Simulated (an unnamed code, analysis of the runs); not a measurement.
# A defect in a wire: Fe wire along [100], 3 atoms a period, O in place of one Fe, part 2 of 2

Aim: how much does this defect scatter, and at which energies?

unnamed code; DFT PBE, plane waves, PAW; relaxation of a wire's period (the session's first sound run).

So far. Step 3 (Bands of the perfect wire): At the computed energy nearest the Fermi level there are 3 spin-up and 3 spin-down channels. Step 4 (Relaxation of the scattering region): The largest force component on a free atom ends at 0.029 eV/Å, under the limit of 0.07. O ends nearest to Fe at 2.01 Å, Fe at 2.01 Å, Fe at 2.01 Å, Fe at 2.01 Å and Fe at 2.31 Å; its sphere holds +0.17 μB. 3 atoms of the wire itself, hydrogen apart, moved by over 0.45 Å, up to 0.92 Å.

### Step 5. Transmission between the leads (continued)

Electrostatic potential energy in the cb plane at fractional x = 0.500, with atoms of Fe and O within 0.2 Å of it. With pseudopotentials it is smooth inside the atoms' cores, unlike the true potential.

Ten even steps from '0' (-48 eV) to '9' (4 eV), each cell a mean:
```
99999999999999999999999999999999999999999999
99999999999999999999999999999999999999999999
99999999999999999999999999999999999999999999
99999999999999999999999999999999999999999999
99999999999999999999999999999999999999999999
99999999999999999999999999999999999999999999
99999999999999999999999999999999999999999999
89999988999998889999888999999999998899999888
88999888899988889998888999999999988889999888
88999888899988889998888889988999988889999888
88878888887888888778886226888899998888778888
87313788731368984125884003888889999985125898
84000488400038861002796115888887668861002787
84000488400038860002799778999862015861001687
86212688631268973115899999999850003774114888
98767899876789987668999999999851003788668999
99989999998999999889999999999974236899999999
99999999999999999999999999999988778999999999
99999999999999999999999999999999999999999999
99999999999999999999999999999999999999999999
99999999999999999999999999999999999999999999
99999999999999999999999999999999999999999999
```
Columns run along c (16.0 Å, from fractional 0.06 to 0.76 of the cell; values clipped at the 3rd and 97th percentile), rows up along b (8.2 Å). Atoms in or near the plane, at fractional coordinates: Fe at (0.11, 0.39), Fe at (0.22, 0.39), Fe at (0.34, 0.39), O at (0.43, 0.46), Fe at (0.57, 0.32), Fe at (0.67, 0.39).

The transmission at the computed energy nearest the Fermi level is 1.12 and 0.924 for spin up and down, with 3 spin-up and 3 spin-down channels open in the lead. The lead's Hamiltonian steps by 29.4 meV, which the program calls too much for a lead.

### Step 6. Landauer integrals

This step: Landauer integrals over the computed T(E), interpolated linearly between its energies (analysis of the runs above).

Conductance and thermopower are moments of T(E) over the thermal window; sliding the window along E stands for a gate that leaves T(E) rigid.

Numbers from this step:

```yaml
conductance_at_300_k_interpolated_from_t_e: 1.035 G₀
thermopower_at_300_k: -2.608 μV/K
lorenz_number_over_l0: 1.021
spin_polarisation_of_the_transmission: 9.728 %
```

T(E) held rigid; rough near sharp steps of T(E). Conductance at 300 K against shift of the leads' level:

shift of the leads' level (eV), conductance at 300 K (G₀) and a bar from the least value:
```
   -1.150       0.46 
   -1.100       0.64 ######
   -1.050       0.79 ###########
   -0.950       0.71 ########
   -0.900       0.86 ##############
   -0.850       0.84 #############
   -0.800       0.69 ########
   -0.700       0.47 
   -0.650       0.51 ##
   -0.600       0.56 ###
   -0.550       0.64 ######
   -0.450       0.62 #####
   -0.400       0.61 #####
   -0.350       0.75 ##########
   -0.300       0.91 ###############
   -0.200       1.06 ####################
   -0.150       1.06 ####################
   -0.100       1.04 ###################
   -0.050       1.03 ###################
    0.050       1.06 ####################
    0.100       1.10 ######################
    0.150       1.14 #######################
    0.200       1.16 ########################
    0.300       0.92 ################
    0.350       0.80 ###########
    0.400       0.78 ###########
    0.450       0.83 ############
    0.550       1.22 ##########################
    0.600       1.27 ###########################
    0.650       1.33 #############################
    0.700       1.35 ##############################
    0.800       1.11 ######################
    0.850       1.03 ###################
    0.900       1.06 ####################
    0.950       1.07 #####################
    1.050       1.20 #########################
    1.100       1.24 ##########################
    1.150       1.23 ##########################
```

T(E) held rigid; rough near sharp steps of T(E). The thermopower at 300 K by shift of the leads' level:

```csv
shift of the leads' level (eV),thermopower at 300 K (μV/K)
-1.150,-32.7
-1.050,-13.1
-0.950,-10.7
-0.800,29.8
-0.700,5.51
-0.600,-14.7
-0.500,2.78
-0.400,-18.1
-0.250,-10.1
-0.150,1.43
-0.050,0.0459
0.050,-4.39
0.150,-4.08
0.250,16.2
0.400,-2.91
0.500,-29.9
0.600,-5.51
0.700,4.82
0.800,14.8
0.950,-4.04
1.050,-6.83
1.150,1.59
```

The two levels move by half the bias each and T(E) is held rigid. The current from the zero-bias T(E) by bias:

```csv
bias (V),current from the zero-bias T(E) (μA)
0.000,0
0.100,8.04
0.200,16.2
0.300,24.6
0.400,33.2
0.500,41.6
0.600,49.2
0.700,55.8
0.800,61.4
0.900,66.8
1.000,72.9
1.100,80.0
1.200,87.1
1.300,94.2
1.400,101
1.500,108
1.600,115
1.700,122
1.800,130
1.900,137
2.000,144
```

By hand, Mott's formula: S = −(π²k²T/3e) d ln T/dE, and π²k²T/3e = 7.33 μV/K × eV at 300 K. The computed T is 2.03 at -0.050 eV and 2.12 at +0.050 eV (both spins added), so d ln T/dE ≈ 0.417 per eV and S ≈ -3.06 μV/K, against -2.61 from the integrals.

The thermopower is -2.61 μV/K. The Lorenz ratio is 1.02, where the Wiedemann-Franz law gives 1. Moving the level by up to 0.1 eV either way gives -5.3 to 2.6 μV/K.

### Step 7. What came out

* conductance, O in place of one Fe: 1.04 G₀
* thermopower, O in place of one Fe: -2.61 μV/K

Summed over the computed window, 28 % of the lead's open channels pass the defect; the conductance at 300 K is 1.04 G₀. The energy step of 0.05 eV was too wide for the program's own thermal average, so the values at 300 K come from a linear interpolation of T(E) and are rough where T(E) is steep. Transport is coherent and elastic here: the atoms are frozen, so scattering by vibrations plays no part. In the perfect wire the moments were started parallel, and no opposed start was run. With O in place of one Fe several atoms of the wire itself moved far in the relaxation, so the changed stretch between the held leads may scatter as well as the defect. No search over magnetic orders was made; another may lie lower. In 1 run the program finds the step of the lead's Hamiltonian too large, so longer leads may change the transmission. A cutoff under the files' recommended one was taken to save time; its effect on T(E) was not tested here.

Measured cost of this study's runs, whether or not they are used above (unnamed code, PBE, spin-polarised), all on 8 threads of Arm Neoverse V2, shared host:

| run | formula | atoms | k-mesh | cutoff | wall time |
| --- | --- | --- | --- | --- | --- |
| cell relaxation | Fe | 3 | 1×1×29 | 420 eV | 28 s |
| SCF and transmission | Fe | 3 | 1×1×32 | 340 eV | 35 s |
| relaxation of atoms | Fe26O | 27 | 1×1×1 | 340 eV | 2 min |
| SCF, transmission and DOS | Fe26O | 27 | 1×1×4 | 340 eV | 4.9 min |

[Logs are printed without paths, hosts, clocks, repeated set-up lines and the standing remarks that a program may print on its own settings, such as how far it seeks lower states.]

[Hosts, paths, dates, database ids (printed as entryN), source tags and the programs' standing remarks are cut or masked in the printed files.]
